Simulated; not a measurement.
# Hf (model cell, started as body-centred cubic), mode at q = (0, 0.25, 0.25) of 55.7i cm⁻¹, pattern of space group no. 11: energy from the parent against largest atomic shift, fitted and tested on a withheld row

System: Hf (model cell, started as body-centred cubic), mode at q = (0, 0.25, 0.25) of 55.7i cm⁻¹, pattern of space group no. 11, 4 Hf in the cell. Cell as run: a = 3.069, b = 5.012, c = 5.877 Å, angles 90.0, 100.0, 90.0°, 4 atoms. From the study “What Hf (model cell, started as body-centred cubic) distorts into”.

Method: DFT PBE, scalar-relativistic, plane waves, PAW; PAW set soft_1. Settings shared by all rows: cutoff 420 eV, Methfessel-Paxton occupations, smearing width 0.2 eV. Each path keeps the symmetry of its pattern, so a lower phase may lie along a pattern not tried. Spin-orbit coupling is left out, which can matter for the heavy elements here. The starting cell was built on a prototype and not taken from a measurement, so the phase need not exist.

Results; the value marked ? is withheld:

```
largest atomic shift (Å)  energy from the parent (meV/atom)
                       0                                0.0
                    0.04                               -1.7
                    0.08                               -6.4
                    0.14                              -17.1
                    0.22                              -29.2
                    0.32                                  ?
                    0.45                               88.9
```

What energy from the parent should the row at largest atomic shift = 0.32 Å hold? Fit a suitable law to the other rows.

**Law.** Measured from the parent, where it is zero, the energy is expanded in even powers of the amplitude, as for a mode whose two signs are alike. In symbols, E = c2 u² + c4 u⁴ + c6 u⁶, with energy from the parent in meV/atom.

**Fit.** Least squares on 5 rows gives c2 = -1068.28, c4 = 10285.9 and c6 = -14036.8.

```
largest atomic shift (Å)  computed     fit  computed − fit
                    0.04      -1.7   -1.68           -0.02
                    0.08      -6.4   -6.42            0.02
                    0.14     -17.1  -17.09           -0.01
                    0.22     -29.2  -29.20            0.00
                    0.45      88.9   88.90            0.00
```

The quadratic term is negative, so the parent is unstable along this mode; the fit's minimum lies at u = 0.243 Å, 30.1 meV/atom down.

**Prediction.** At largest atomic shift = 0.32 Å the law predicts -16.61 meV/atom. The computed value is -12.4 meV/atom, 4.21 above the prediction. The row lies between fitted rows, so this is an interpolation. The miss is 350 times the rms residual of the fit, 0.01.

So the prediction fails: the law follows the fitted rows but not this one.

Measured cost of this study's runs, whether or not they are used above (PBE, Hf, cutoff 420 eV), all on 4 threads of Arm Neoverse V2, shared host:

| run | atoms | k-mesh | q-mesh | runs | wall time |
| --- | --- | --- | --- | --- | --- |
| SCF | 1 | 8×8×8 | – | 1 | 0.35 s |
| cell relaxation | 1 | 16×16×16 | – | 2 | 3.3 to 3.7 s each |
| DFPT phonons | 1 | 16×16×16 | 4×4×4 | 1 | 2.7 min |
| SCF | 2 | 14×14×8 | – | 8 | 4 to 5.8 s each |
| cell relaxation | 2 | 14×14×8 | – | 1 | 48 s |
| cell relaxation | 2 | 15×15×8 | – | 1 | 9.9 s |
| DFPT phonons | 2 | 15×15×8 | – | 1 | 29 s |
| SCF | 4 | 14×8×8 | – | 7 | 18 to 30 s each |

[Logs are printed without paths, hosts, clocks, repeated set-up lines and the standing remarks that a program may print on its own settings, such as how far it seeks lower states.]

[Hosts, paths, dates, database ids (printed as entryN), source tags and the programs' standing remarks are cut or masked in the printed files.]
